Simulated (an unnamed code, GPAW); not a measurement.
# 1T-HfSeTe under 1T-MgBr2, AA: converging a work function, part 3 of 3

Aim: the settings at which the work function of 1T-HfSeTe under 1T-MgBr2, AA stops moving.

GPAW 26.7.0 and the unnamed code; unnamed-code plane waves; layer without images along its normal, relaxation of atoms and in-plane cell, with D3(BJ) dispersion (the session's first sound run).

So far, upper work function (eV): step 3 (the slab's potential) 4.73; step 6 (cutoff 700 eV) 4.73; step 9 (k mesh 14×14) 4.71.

## (10) Scheme Marzari-Vanderbilt, smearing 0.2

Level of this step: GPAW, PAW setups; slab in vacuum (GPAW).

Smearing changes the occupations near the Fermi level, and with them the level itself. Smearing helps the SCF of a metal converge, but it blurs occupations at band edges near the Fermi level.

run.py reads:

```python
import json
import numpy as np
from ase import Atoms
from gpaw import GPAW, PW

slab = Atoms(
    ['Te', 'Hf', 'Se', 'Br', 'Mg', 'Br'],
    positions=[
        [1.90844, 1.10184, 9.00000],
        [0.00000, 0.00000, 10.87443],
        [-0.00000, 2.20367, 12.36716],
        [1.90844, 1.10184, 15.48612],
        [-0.00000, 0.00000, 16.99739],
        [-0.00000, 2.20367, 18.51539]],
    cell=[[3.81687, -0.0, 0.0], [-1.90844, 3.30551, 0.0], [0.0, 0.0, 27.5154]],
    pbc=[True, True, False])

slab.calc = GPAW(mode=PW(400), xc='PBE', kpts={'size': (9, 9, 1), 'gamma': True},
                 occupations={'name': 'marzari-vanderbilt', 'width': 0.2}, nbands='200%',
                 convergence={'density': 1e-05}, maxiter=200,
                 poissonsolver={'dipolelayer': 'xy'},
                 symmetry={'tolerance': 1e-3}, txt='slab.txt')
result = {}
energy = slab.get_potential_energy()
fermi = slab.calc.get_fermi_level()
v = slab.calc.get_electrostatic_potential().mean((0, 1)) - fermi
n = slab.calc.get_pseudo_density().mean((0, 1))
L = slab.cell[2, 2]
z = np.arange(len(v)) * L / len(v)
low, high = slab.positions[:, 2].min(), slab.positions[:, 2].max()
below, above = np.interp([low - 6.8, high + 6.8], z, v)
slopes = [np.interp(x, z, np.gradient(v, z)) for x in (low - 6.8, high + 6.8)]
eps = np.array([[slab.calc.get_eigenvalues(k, s) for k in range(len(slab.calc.get_ibz_k_points()))]
                for s in range(slab.calc.get_number_of_spins())]) - fermi
top, bottom = eps[eps < 0].max(), eps[eps > 0].min()
dipole = slab.get_dipole_moment()[2]
print(f'energy {energy:.4f} eV, Fermi level {fermi:.4f} eV, dipole {dipole:.5f} e A')
print(f'potential 6.8 A off the faces, from the Fermi level: lower {below:.4f} eV, upper {above:.4f} eV')
print(f'slope of the potential there: lower {slopes[0]:.5f}, upper {slopes[1]:.5f} eV/A')
print(f'nearest levels on the mesh: {top:.4f} and {bottom:.4f} eV')
print('magnetic moment', round(slab.get_magnetic_moment(), 3))
result.update(energy=energy, fermi=fermi, dipole=dipole, below=below, above=above, slopes=slopes, edges=[top, bottom],
              z=z.tolist(), v=v.tolist(), n=n.tolist(), positions=slab.positions.tolist(),
              forces=slab.get_forces(apply_constraint=False).tolist(), moments=slab.get_magnetic_moments().tolist())
json.dump(result, open('result.json', 'w'))
```

On the command line:

```bash
$ OMP_NUM_THREADS=1 OPENBLAS_NUM_THREADS=1 python run.py
```

The log of the run:

```text
energy -26.7036 eV, Fermi level -0.1299 eV, dipole 0.00242 e A
potential 6.8 A off the faces, from the Fermi level: lower 4.7802 eV, upper 4.7397 eV
slope of the potential there: lower 0.00005, upper -0.00002 eV/A
nearest levels on the mesh: -0.2224 and 0.0495 eV
magnetic moment 0.0
```

Numbers from this step:

```
dipole along the normal                    : 0.002421 e·Å
levels nearest the Fermi level on the mesh : -0.2224, 0.04945 eV from the Fermi level
upper work function                        : 4.740 eV
lower work function                        : 4.780 eV
```

The electrostatic potential energy of an electron (without an applied field's), less the Fermi level, planar mean oscillates, so the rows of the table below give means over windows of 1 Å about each position, cut where the curve ends. Its maxima inside the range that stand out by 2 % of the span (Å: eV): 9.9: -3.74, 11.7: -6.61, 14.0: 4.07, 16.3: -3.20, 17.6: -3.15. Its minima: 9.0: -17.0, 10.9: -16.0, 12.4: -15.2, 15.5: -12.8, 17.0: -6.76, 18.5: -12.8.

Electrostatic potential energy of an electron (without an applied field's), less the Fermi level, planar mean against z; means over each step:

z (Å), electrostatic potential energy of an electron (without an applied field's), less the Fermi level, planar mean (eV) and a bar from the least value:
```
        0        4.8 ##############################
        1        4.8 ##############################
        2        4.8 ##############################
        3        4.8 ##############################
        4        4.8 ##############################
        5        4.8 ##############################
        6        4.8 ##############################
        7        4.5 ##############################
        8        0.5 #######################
        9      -13.2 
       10       -6.0 ############
       11      -13.0 
       12      -10.4 #####
       13       -2.8 #################
       14        3.7 ############################
       15       -4.6 ##############
       16       -6.9 ###########
       17       -5.4 #############
       18       -6.8 ###########
       19       -4.5 ##############
       20        4.1 #############################
       21        4.7 ##############################
       22        4.7 ##############################
       23        4.7 ##############################
       24        4.7 ##############################
       25        4.7 ##############################
       26        4.7 ##############################
       27        4.7 ##############################
```

The upper face's work function is 4.740 eV, against 4.732 eV in the first plane-wave PBE run at this geometry.

## (11) The ladder

The runs compared:

| no. | run | upper work function (eV) | lower work function (eV) |
| --- | --- | --- | --- |
| 1 | pw | 4.732 | 4.765 |
| 2 | cutoff 700 | 4.731 | 4.766 |
| 3 | k mesh 14×14 | 4.712 | 4.745 |
| 4 | scheme Marzari-Vanderbilt, smearing 0.2 | 4.740 | 4.780 |

## (12) Without the dipole layer

The dipole layer is taken out and the cell repeats along the normal.

run.py, as its differences from that of step 10:

```diff
@@ -15,8 +15,7 @@
     cell=[[3.81687, -0.0, 0.0], [-1.90844, 3.30551, 0.0], [0.0, 0.0, 27.5154]],
-    pbc=[True, True, False])
+    pbc=[True, True, True])
 
 slab.calc = GPAW(mode=PW(400), xc='PBE', kpts={'size': (9, 9, 1), 'gamma': True},
-                 occupations={'name': 'marzari-vanderbilt', 'width': 0.2}, nbands='200%',
+                 occupations={'name': 'fermi-dirac', 'width': 0.05}, nbands='200%',
                  convergence={'density': 1e-05}, maxiter=200,
-                 poissonsolver={'dipolelayer': 'xy'},
                  symmetry={'tolerance': 1e-3}, txt='slab.txt')
```

The log of the run:

```text
energy -26.7025 eV, Fermi level -0.1205 eV, dipole 0.00317 e A
potential 6.8 A off the faces, from the Fermi level: lower 4.7545 eV, upper 4.7462 eV
slope of the potential there: lower 0.00191, upper 0.00184 eV/A
nearest levels on the mesh: -0.2386 and 0.0378 eV
magnetic moment 0.0
```

The run finished with changed settings (dipole = false and pbc_z = true); it serves as a test.

The two runs compared:

| quantity | this run | sound run | difference |
| --- | --- | --- | --- |
| dipole along the normal (e·Å) | 0.0031704 | 0.0018751 | 0.00130 |
| upper work function (eV) | 4.7462 | 4.7321 | 0.0141 |
| lower work function (eV) | 4.7545 | 4.7648 | -0.0104 |

## (13) Side by side

Results are gathered.

This step: comparison of work functions, dipole (GPAW 26.7.0).

Ladder, by row:

| step | code | work function, upper (eV) | work function, lower (eV) | dipole (e Å) |
| --- | --- | --- | --- | --- |
| pw | GPAW | 4.732 | 4.765 | 0.001875 |
| ecut200 | GPAW | 4.732 | 4.76 | 0.00125 |
| ecut300 | GPAW | 4.732 | 4.763 | 0.00153 |
| ecut700 | GPAW | 4.731 | 4.766 | 0.001969 |
| k3 | GPAW | 4.663 | 4.549 | -0.008384 |
| k5 | GPAW | 4.72 | 4.703 | -0.001578 |
| k14 | GPAW | 4.712 | 4.745 | 0.00188 |
| smear | GPAW | 4.74 | 4.78 | 0.002421 |
| nodip | GPAW | 4.746 | 4.754 | 0.00317 |

## (14) A changed run

One more run, with changed settings.

This step: GPAW, PAW setups; slab in vacuum (GPAW 26.7.0).

run.py, as its differences from that of step 12:

```diff
@@ -15,7 +15,8 @@
     cell=[[3.81687, -0.0, 0.0], [-1.90844, 3.30551, 0.0], [0.0, 0.0, 27.5154]],
-    pbc=[True, True, True])
+    pbc=[True, True, False])
 
-slab.calc = GPAW(mode=PW(400), xc='PBE', kpts={'size': (9, 9, 1), 'gamma': True},
+slab.calc = GPAW(mode=PW(60), xc='PBE', kpts={'size': (9, 9, 1), 'gamma': True},
                  occupations={'name': 'fermi-dirac', 'width': 0.05}, nbands='200%',
-                 convergence={'density': 1e-05}, maxiter=200,
+                 convergence={'density': 1e-05}, maxiter=50,
+                 poissonsolver={'dipolelayer': 'xy'},
                  symmetry={'tolerance': 1e-3}, txt='slab.txt')
```

The log of the run:

```text
energy 304.5740 eV, Fermi level -1.2595 eV, dipole -0.11164 e A
potential 6.8 A off the faces, from the Fermi level: lower 7.6020 eV, upper 9.2468 eV
slope of the potential there: lower -0.18805, upper 0.22428 eV/A
nearest levels on the mesh: -0.0948 and 0.0775 eV
magnetic moment 0.0
```

The run finished. A setting was moved off its sound value on purpose, so it serves as a test and not as the result.

The fault put into the input: a cutoff far too low (ecut = 60).

The two runs compared:

| quantity | this run | sound run | difference |
| --- | --- | --- | --- |
| dipole along the normal (e·Å) | -0.11164 | 0.0018751 | -0.114 |

One result that differs is the dipole along the normal, -0.112 e·Å against 0.00188 e·Å.

## (15) Summary of results

| Quantity | Value |
| --- | --- |
| work function, upper and lower face | 4.732 and 4.765 eV |
| dipole along the normal | 0.00188 e Å |

In words: With plane waves and PBE the work function is 4.73 eV on the upper face and 4.76 eV on the lower. The other smearing (Marzari-Vanderbilt of 0.2 eV in place of Fermi-Dirac of 0.05) moves the two faces by 0.0075 and 0.015 eV on the same mesh; a mesh is converged only for its smearing. Over the sound runs of the table the upper face's work function spans 4.712 (k14) to 4.740 eV (smear). The layers' spacing was relaxed with a D3(BJ) dispersion term, which the later single points do not need. The two layers were forced onto one 1×1 cell, so each is strained from its own lattice constant, in some pairs by much; the numbers describe this forced stack. The small printed dipole stands for a step of -27 meV from the lower to the upper face, and the probes find -33 meV; values this small are near the numerical noise of both. The layer's cell and atoms come from the relaxation; spin-orbit coupling and temperature are left out.

[Logs are printed without paths, hosts, clocks, repeated set-up lines and the standing remarks that a program may print on its own settings, such as how far it seeks lower states.]

[Hosts, paths, dates, database ids (printed as entryN), source tags and the programs' standing remarks are cut or masked in the printed files.]
